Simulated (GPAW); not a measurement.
## Mo2N(OH)2 MXene monolayer: work function by functional and basis

Wanted: work functions and dipole of Mo2N(OH)2 MXene monolayer, with the cost of each level.

Method: GPAW, PAW setups; layer in a repeated cell with vacuum, relaxation of atoms and in-plane cell, in the first sound run; inputs show where later runs differ, in GPAW 26.7.0.

Report form: the programs' logs are mostly left out.

## 1. Set-up

The cell holds 7 atoms: 2 H, 2 O, 2 Mo and 1 N. Its edges and angles: a = 2.953 Å, b = 2.953 Å, c = 20.552 Å, α = 90.0°, β = 90.0°, γ = 120.0°. Vacuum lies along c.

Structure file:

```cif
data_structure
_symmetry_space_group_name_H-M 'P 1'
_symmetry_Int_Tables_number 1
_cell_length_a 2.9532
_cell_length_b 2.9532
_cell_length_c 20.5523
_cell_angle_alpha 90.000
_cell_angle_beta 90.000
_cell_angle_gamma 120.000
_cell_volume 155.23
loop_
_atom_site_label
_atom_site_type_symbol
_atom_site_fract_x
_atom_site_fract_y
_atom_site_fract_z
_atom_site_occupancy
H1 H 0.33333 0.66667 0.34059 1
O2 O 0.33333 0.66667 0.38828 1
Mo3 Mo 0.66667 0.33333 0.44330 1
N4 N 0.00000 0.00000 0.50000 1
Mo5 Mo 0.33333 0.66667 0.55670 1
O6 O 0.66667 0.33333 0.61172 1
H7 H 0.66667 0.33333 0.65941 1
```

## 2. Relaxation

The atoms are relaxed first, since the surface dipole, and with it the work function, follows the positions of the outer layers.

File run.py:

```python
import json
import numpy as np
from ase import Atoms
from ase.filters import FrechetCellFilter
from ase.optimize import BFGS
from gpaw import GPAW, PW

slab = Atoms(
    ['H', 'O', 'Mo', 'N', 'Mo', 'O', 'H'],
    positions=[
        [-0.00000, 1.70505, 7.00000],
        [-0.00000, 1.70505, 7.98000],
        [1.47662, 0.85253, 9.11089],
        [0.00000, 0.00000, 10.27616],
        [-0.00000, 1.70505, 11.44143],
        [1.47662, 0.85253, 12.57232],
        [1.47662, 0.85253, 13.55232]],
    cell=[[2.95324, 0.0, 0.0], [-1.47662, 2.55758, 0.0], [0.0, 0.0, 20.5523]],
    pbc=[True, True, True])

slab.calc = GPAW(mode=PW(600), xc='PBE', kpts={'size': (12, 12, 1), 'gamma': True},
                 occupations={'name': 'fermi-dirac', 'width': 0.05}, nbands='160%',
                 convergence={'density': 1e-05}, maxiter=200,
                 symmetry={'tolerance': 1e-3}, txt='slab.txt')
result = {}
# The in-plane cell is free; stress needs a cell that repeats along all three vectors
path = []
opt = BFGS(FrechetCellFilter(slab, mask=[1, 1, 0, 0, 0, 1]), maxstep=0.2)
opt.attach(lambda: path.append((slab.get_potential_energy(), slab.positions.tolist(), slab.get_forces().tolist())))
result['relaxed'] = bool(opt.run(fmax=0.02, steps=45))
result['path'] = path
result['cell'] = slab.cell.tolist()
print('in-plane lattice', slab.cell.cellpar().round(4)[[0, 1, 5]])
energy = slab.get_potential_energy()
fermi = slab.calc.get_fermi_level()
v = slab.calc.get_electrostatic_potential().mean((0, 1)) - fermi
n = slab.calc.get_pseudo_density().mean((0, 1))
L = slab.cell[2, 2]
z = np.arange(len(v)) * L / len(v)
low, high = slab.positions[:, 2].min(), slab.positions[:, 2].max()
below, above = np.interp([low - 4.8, high + 4.8], z, v)
slopes = [np.interp(x, z, np.gradient(v, z)) for x in (low - 4.8, high + 4.8)]
eps = np.array([[slab.calc.get_eigenvalues(k, s) for k in range(len(slab.calc.get_ibz_k_points()))]
                for s in range(slab.calc.get_number_of_spins())]) - fermi
top, bottom = eps[eps < 0].max(), eps[eps > 0].min()
dipole = slab.get_dipole_moment()[2]
print(f'energy {energy:.4f} eV, Fermi level {fermi:.4f} eV, dipole {dipole:.5f} e A')
print(f'potential 4.8 A off the faces, from the Fermi level: lower {below:.4f} eV, upper {above:.4f} eV')
print(f'slope of the potential there: lower {slopes[0]:.5f}, upper {slopes[1]:.5f} eV/A')
print(f'nearest levels on the mesh: {top:.4f} and {bottom:.4f} eV')
print('magnetic moment', round(slab.get_magnetic_moment(), 3))
result.update(energy=energy, fermi=fermi, dipole=dipole, below=below, above=above, slopes=slopes, edges=[top, bottom],
              z=z.tolist(), v=v.tolist(), n=n.tolist(), positions=slab.positions.tolist(),
              forces=slab.get_forces(apply_constraint=False).tolist(), moments=slab.get_magnetic_moments().tolist())
json.dump(result, open('result.json', 'w'))
```

On the command line:

```bash
OMP_NUM_THREADS=1 OPENBLAS_NUM_THREADS=1 python run.py
```

Wall time 37 min (1 thread of Intel Xeon Platinum 8259CL at 2.50GHz (Skylake/Cascade Lake), shared host); peak memory 0.41 GiB.

This run has no spin polarisation, although Mo can carry a moment.

This step gave:

| Property | Result |
| --- | --- |
| dipole along the normal | 3.49e-4 e·Å |
| levels nearest the Fermi level on the mesh | -0.007898, 0.01120 eV from the Fermi level |

Table of electrostatic potential energy of an electron (without an applied field's), less the Fermi level, planar mean by z:

```tsv
z (Å)	electrostatic potential energy of an electron (without an applied field's), less the Fermi level, planar mean (eV)
0.0	2.41
0.5	2.41
1.0	2.41
1.5	2.41
2.0	2.41
2.5	2.39
3.0	2.37
3.5	2.32
4.0	2.23
4.5	2.05
5.0	1.73
5.5	1.11
6.0	-0.278
6.5	-1.85
7.0	-3.71
7.5	-11.8
8.0	-7.48
8.5	-23.3
9.0	-27.8
9.5	-9.93
10.0	-9.18
10.5	-10.6
11.0	-8.76
11.5	-26.1
12.0	-25.3
12.5	-8.32
13.0	-10.7
13.5	-4.97
14.0	-1.55
14.5	-0.538
15.0	1.01
15.5	1.68
16.0	2.02
16.5	2.21
17.0	2.31
17.5	2.36
18.0	2.39
18.5	2.40
19.0	2.41
19.5	2.41
20.0	2.41
```

The pseudo valence density, planar mean oscillates, so the rows of the table below give means over windows of 1.46 Å about each position, cut where the curve ends. Its maxima inside the range that stand out by 2 % of the span (Å: e/Å³): 7.4: 1.11, 8.7: 2.04, 10.3: 0.822, 11.8: 2.04, 13.2: 1.11. Its minima: 8.0: 0.521, 9.6: 0.548, 11.0: 0.548, 12.5: 0.521.

Pseudo valence density, planar mean against z; means over each step:

```tsv
z (Å)	pseudo valence density, planar mean (e/Å³)
2.19	2.0e-4
3.65	0.00133
5.11	0.0106
6.57	0.349
8.03	0.976
9.49	1.01
10.95	0.920
12.41	1.05
13.87	0.425
15.33	0.0138
16.79	0.00152
18.25	2.3e-4
19.71	3.2e-5
```

The relaxation lowered the energy of the cell by 2.06 eV (energies extrapolated to zero smearing; the optimiser's log prints free energies). The largest force left on a free atom is 0.018 eV/Å.

## 3. Plane waves, PBE

The work function is the vacuum plateau of the electrostatic potential less the Fermi level; a dipole layer lets the two faces have plateaus of their own.

This step: GPAW, PAW setups; slab in vacuum (GPAW 26.7.0).

The cell differs from the one that the last finished run ended in (c 20.552 → 21.753 Å).

File run.py:

```python
import json
import numpy as np
from ase import Atoms
from gpaw import GPAW, PW

slab = Atoms(
    ['H', 'O', 'Mo', 'N', 'Mo', 'O', 'H'],
    positions=[
        [0.00000, 1.61254, 7.00000],
        [0.00000, 1.61254, 7.98055],
        [1.39650, 0.80627, 9.41815],
        [0.00000, -0.00000, 10.87642],
        [0.00000, 1.61254, 12.33469],
        [1.39650, 0.80627, 13.77229],
        [1.39650, 0.80627, 14.75284]],
    cell=[[2.79301, -0.0, 0.0], [-1.3965, 2.41881, 0.0], [0.0, 0.0, 21.7528]],
    pbc=[True, True, False])

slab.calc = GPAW(mode=PW(500), xc='PBE', kpts={'size': (12, 12, 1), 'gamma': True},
                 occupations={'name': 'fermi-dirac', 'width': 0.05}, nbands='160%',
                 convergence={'density': 1e-05}, maxiter=200,
                 poissonsolver={'dipolelayer': 'xy'},
                 symmetry={'tolerance': 1e-3}, txt='slab.txt')
result = {}
energy = slab.get_potential_energy()
fermi = slab.calc.get_fermi_level()
v = slab.calc.get_electrostatic_potential().mean((0, 1)) - fermi
n = slab.calc.get_pseudo_density().mean((0, 1))
L = slab.cell[2, 2]
z = np.arange(len(v)) * L / len(v)
low, high = slab.positions[:, 2].min(), slab.positions[:, 2].max()
below, above = np.interp([low - 4.8, high + 4.8], z, v)
slopes = [np.interp(x, z, np.gradient(v, z)) for x in (low - 4.8, high + 4.8)]
eps = np.array([[slab.calc.get_eigenvalues(k, s) for k in range(len(slab.calc.get_ibz_k_points()))]
                for s in range(slab.calc.get_number_of_spins())]) - fermi
top, bottom = eps[eps < 0].max(), eps[eps > 0].min()
dipole = slab.get_dipole_moment()[2]
print(f'energy {energy:.4f} eV, Fermi level {fermi:.4f} eV, dipole {dipole:.5f} e A')
print(f'potential 4.8 A off the faces, from the Fermi level: lower {below:.4f} eV, upper {above:.4f} eV')
print(f'slope of the potential there: lower {slopes[0]:.5f}, upper {slopes[1]:.5f} eV/A')
print(f'nearest levels on the mesh: {top:.4f} and {bottom:.4f} eV')
print('magnetic moment', round(slab.get_magnetic_moment(), 3))
result.update(energy=energy, fermi=fermi, dipole=dipole, below=below, above=above, slopes=slopes, edges=[top, bottom],
              z=z.tolist(), v=v.tolist(), n=n.tolist(), positions=slab.positions.tolist(),
              forces=slab.get_forces(apply_constraint=False).tolist(), moments=slab.get_magnetic_moments().tolist())
json.dump(result, open('result.json', 'w'))
```

Wall time 91 s (1 thread); peak memory 0.24 GiB.

This step gave:

- dipole along the normal: 7.71e-4 e·Å
- levels nearest the Fermi level on the mesh: -0.009120, 0.01104 eV from the Fermi level
- upper work function: 2.409 eV
- lower work function: 2.427 eV

The electrostatic potential energy of an electron (without an applied field's), less the Fermi level, planar mean oscillates, so the rows of the table below give means over windows of 1.9 Å about each position, cut where the curve ends. Its maxima inside the range that stand out by 2 % of the span (Å: eV): 7.3: -0.914, 8.4: -6.26, 10.3: -6.38, 11.4: -6.39, 13.3: -6.27, 14.4: -0.931. Its minima: 7.0: -2.23, 8.0: -13.0, 9.4: -30.7, 10.9: -15.3, 12.3: -30.7, 13.8: -13.0, 14.8: -2.24.

Table of electrostatic potential energy of an electron (without an applied field's), less the Fermi level, planar mean by z; means over each step:

z (Å), electrostatic potential energy of an electron (without an applied field's), less the Fermi level, planar mean (eV) and a bar from the least value:
```
     0.95        2.4 ##############################
     2.85        2.4 ##############################
     4.75        2.1 ##############################
     6.65       -0.4 ##########################
     8.55      -14.4 #####
    10.45      -13.1 #######
    12.35      -17.7 
    14.25       -4.9 ###################
    16.15        1.5 #############################
    18.05        2.3 ##############################
    19.95        2.4 ##############################
```

The pseudo valence density, planar mean oscillates, so the rows of the table below give means over windows of 1.45 Å about each position, cut where the curve ends. Its maxima inside the range that stand out by 2 % of the span (Å: e/Å³): 8.0: 1.11, 9.4: 2.11, 10.9: 0.817, 12.3: 2.11, 13.8: 1.11. Its minima: 8.7: 0.531, 10.2: 0.557, 11.6: 0.557, 13.1: 0.531.

Table of pseudo valence density, planar mean by z; means over each step:

z (Å), pseudo valence density, planar mean (e/Å³) and a bar:
```
     2.17       0.00 
     3.62       0.00 
     5.07       0.00 
     6.52       0.08 ##
     7.97       0.72 #################
     9.42       1.25 ##############################
    10.87       0.68 ################
    12.32       1.25 ##############################
    13.77       0.72 #################
    15.22       0.08 ##
    16.67       0.00 
    18.12       0.00 
    19.57       0.00
```

Force by atom:

```tsv
atom	x (eV/Å)	y (eV/Å)	z (eV/Å)	size
H1	0.000	0.000	-0.113	0.113
O2	0.000	0.000	0.123	0.123
Mo3	0.000	0.000	-0.030	0.030
N4	0.000	0.000	0.000	0.000
Mo5	0.000	0.000	0.030	0.030
O6	0.000	0.000	-0.123	0.123
H7	0.000	0.000	0.113	0.113
```

The potential is flat to 0.009 eV/Å where it is read, so the vacuum is wide enough.

## 4. Self-consistent run: xc = "LDA"

The same geometry under LDA, to see how far the functional moves the levels against the vacuum.

Changes to run.py since step 3:

```diff
@@ -18,3 +18,3 @@
 
-slab.calc = GPAW(mode=PW(500), xc='PBE', kpts={'size': (12, 12, 1), 'gamma': True},
+slab.calc = GPAW(mode=PW(500), xc='LDA', kpts={'size': (12, 12, 1), 'gamma': True},
                  occupations={'name': 'fermi-dirac', 'width': 0.05}, nbands='160%',
```

Elapsed: 90 s, on 1 thread; peak memory 0.24 GiB.

This step gave:

| Property | Result |
| --- | --- |
| dipole along the normal | 7.70e-4 e·Å |
| levels nearest the Fermi level on the mesh | -1.46e-4, 0.01976 eV from the Fermi level |
| upper work function | 2.684 eV |
| lower work function | 2.702 eV |

The electrostatic potential energy of an electron (without an applied field's), less the Fermi level, planar mean oscillates, so the rows of the table below give means over windows of 1.9 Å about each position, cut where the curve ends. Its maxima inside the range that stand out by 2 % of the span (Å: eV): 7.3: -0.647, 8.4: -5.94, 10.3: -6.11, 11.4: -6.12, 13.3: -5.95, 14.4: -0.664. Its minima: 7.0: -1.97, 8.0: -12.8, 9.4: -30.4, 10.9: -15.1, 12.3: -30.4, 13.8: -12.8, 14.8: -1.99.

Table of electrostatic potential energy of an electron (without an applied field's), less the Fermi level, planar mean by z; means over each step:

z (Å), electrostatic potential energy of an electron (without an applied field's), less the Fermi level, planar mean (eV) and a bar from the least value:
```
     0.95        2.7 ##############################
     2.85        2.7 ##############################
     4.75        2.4 ##############################
     6.65       -0.1 ##########################
     8.55      -14.1 #####
    10.45      -12.8 #######
    12.35      -17.5 
    14.25       -4.7 ###################
    16.15        1.8 #############################
    18.05        2.6 ##############################
    19.95        2.7 ##############################
```

The pseudo valence density, planar mean oscillates, so the rows of the table below give means over windows of 1.45 Å about each position, cut where the curve ends. Its maxima inside the range that stand out by 2 % of the span (Å: e/Å³): 8.0: 1.11, 9.4: 2.10, 10.9: 0.816, 12.3: 2.10, 13.8: 1.11. Its minima: 8.7: 0.536, 10.2: 0.560, 11.6: 0.560, 13.1: 0.536.

Table of pseudo valence density, planar mean by z; means over each step:

z (Å), pseudo valence density, planar mean (e/Å³) and a bar:
```
     2.17       0.00 
     3.62       0.00 
     5.07       0.00 
     6.52       0.08 ##
     7.97       0.72 #################
     9.42       1.25 ##############################
    10.87       0.68 ################
    12.32       1.25 ##############################
    13.77       0.72 #################
    15.22       0.08 ##
    16.67       0.00 
    18.12       0.00 
    19.57       0.00
```

Force by atom:

```tsv
atom	x (eV/Å)	y (eV/Å)	z (eV/Å)	size
H1	0.00	0.00	-0.28	0.28
O2	0.00	0.00	1.18	1.18
Mo3	0.00	0.00	-0.10	0.10
N4	0.00	0.00	0.00	0.00
Mo5	0.00	0.00	0.10	0.10
O6	0.00	0.00	-1.18	1.18
H7	0.00	0.00	0.28	0.28
```

The upper face's work function is 2.684 eV, against 2.409 eV in the first plane-wave PBE run at this geometry.

## 5. Self-consistent run: xc = "revPBE"

The same geometry under revPBE, to see how far the functional moves the levels against the vacuum.

Changes to run.py since step 4:

```diff
@@ -18,3 +18,3 @@
 
-slab.calc = GPAW(mode=PW(500), xc='LDA', kpts={'size': (12, 12, 1), 'gamma': True},
+slab.calc = GPAW(mode=PW(500), xc='revPBE', kpts={'size': (12, 12, 1), 'gamma': True},
                  occupations={'name': 'fermi-dirac', 'width': 0.05}, nbands='160%',
```

Elapsed: 1.8 min, on 1 thread; peak memory 0.24 GiB.

Numbers from this step:

| Property | Result |
| --- | --- |
| dipole along the normal | 7.71e-4 e·Å |
| levels nearest the Fermi level on the mesh | -0.01254, 0.006391 eV from the Fermi level |
| upper work function | 2.250 eV |
| lower work function | 2.268 eV |

The upper face's work function is 2.250 eV, against 2.409 eV in the first plane-wave PBE run at this geometry.

## 6. Self-consistent run: xc = "RPBE"

The same geometry under RPBE, to see how far the functional moves the levels against the vacuum.

Changes to run.py since step 5:

```diff
@@ -18,3 +18,3 @@
 
-slab.calc = GPAW(mode=PW(500), xc='revPBE', kpts={'size': (12, 12, 1), 'gamma': True},
+slab.calc = GPAW(mode=PW(500), xc='RPBE', kpts={'size': (12, 12, 1), 'gamma': True},
                  occupations={'name': 'fermi-dirac', 'width': 0.05}, nbands='160%',
```

Elapsed: 94 s, on 1 thread; peak memory 0.24 GiB.

Numbers from this step:

| Quantity | Value |
| --- | --- |
| dipole along the normal | 7.72e-4 e·Å |
| levels nearest the Fermi level on the mesh | -0.01286, 0.006318 eV from the Fermi level |
| upper work function | 2.240 eV |
| lower work function | 2.257 eV |

The upper face's work function is 2.240 eV, against 2.409 eV in the first plane-wave PBE run at this geometry.

## 7. Self-consistent run: xc = "vdW-DF2"

The same geometry under vdW-DF2, to see how far the functional moves the levels against the vacuum (the van der Waals functionals take revPBE setups).

Changes to run.py since step 6:

```diff
@@ -18,3 +18,3 @@
 
-slab.calc = GPAW(mode=PW(500), xc='RPBE', kpts={'size': (12, 12, 1), 'gamma': True},
+slab.calc = GPAW(mode=PW(500), xc='vdW-DF2', kpts={'size': (12, 12, 1), 'gamma': True},
                  occupations={'name': 'fermi-dirac', 'width': 0.05}, nbands='160%',
```

The job ended after 2.1 min (1 thread; peak memory 0.38 GiB).

Numbers from this step:

```
dipole along the normal                    : 7.73e-4 e·Å
levels nearest the Fermi level on the mesh : -0.04382, 0.005989 eV from the Fermi level
upper work function                        : 3.038 eV
lower work function                        : 3.055 eV
```

The electrostatic potential energy of an electron (without an applied field's), less the Fermi level, planar mean oscillates, so the rows of the table below give means over windows of 1.9 Å about each position, cut where the curve ends. Its maxima inside the range that stand out by 2 % of the span (Å: eV): 7.3: -0.572, 8.4: -6.28, 10.3: -6.50, 11.4: -6.50, 13.3: -6.29, 14.4: -0.589. Its minima: 7.0: -1.77, 8.0: -12.8, 9.4: -30.8, 10.9: -15.2, 12.3: -30.8, 13.8: -12.8, 14.8: -1.79.

Electrostatic potential energy of an electron (without an applied field's), less the Fermi level, planar mean against z; means over each step:

z (Å), electrostatic potential energy of an electron (without an applied field's), less the Fermi level, planar mean (eV) and a bar from the least value:
```
     0.95        3.1 ##############################
     2.85        3.0 ##############################
     4.75        2.7 ##############################
     6.65        0.1 ##########################
     8.55      -14.4 #####
    10.45      -13.1 #######
    12.35      -17.9 
    14.25       -4.6 ###################
    16.15        2.1 #############################
    18.05        2.9 ##############################
    19.95        3.0 ##############################
```

The upper face's work function is 3.038 eV, against 2.409 eV in the first plane-wave PBE run at this geometry.

## 8. OptPBE vdW: xc = "optPBE-vdW"

The same geometry under optPBE-vdW, to see how far the functional moves the levels against the vacuum (the van der Waals functionals take revPBE setups).

Changes to run.py since step 7:

```diff
@@ -18,3 +18,3 @@
 
-slab.calc = GPAW(mode=PW(500), xc='vdW-DF2', kpts={'size': (12, 12, 1), 'gamma': True},
+slab.calc = GPAW(mode=PW(500), xc='optPBE-vdW', kpts={'size': (12, 12, 1), 'gamma': True},
                  occupations={'name': 'fermi-dirac', 'width': 0.05}, nbands='160%',
```

Elapsed: 2.2 min, on 1 thread; peak memory 0.38 GiB.

This step gave:

- dipole along the normal: 7.72e-4 e·Å
- levels nearest the Fermi level on the mesh: -0.04034, 0.003127 eV from the Fermi level
- upper work function: 2.661 eV
- lower work function: 2.679 eV

The upper face's work function is 2.661 eV, against 2.409 eV in the first plane-wave PBE run at this geometry.

(Part 1 of 2 ends here.)

[Logs are printed without paths, hosts, clocks, repeated set-up lines and the standing remarks that a program may print on its own settings, such as how far it seeks lower states.]

[Hosts, paths, dates, database ids (printed as entryN), source tags and the programs' standing remarks are cut or masked in the printed files.]
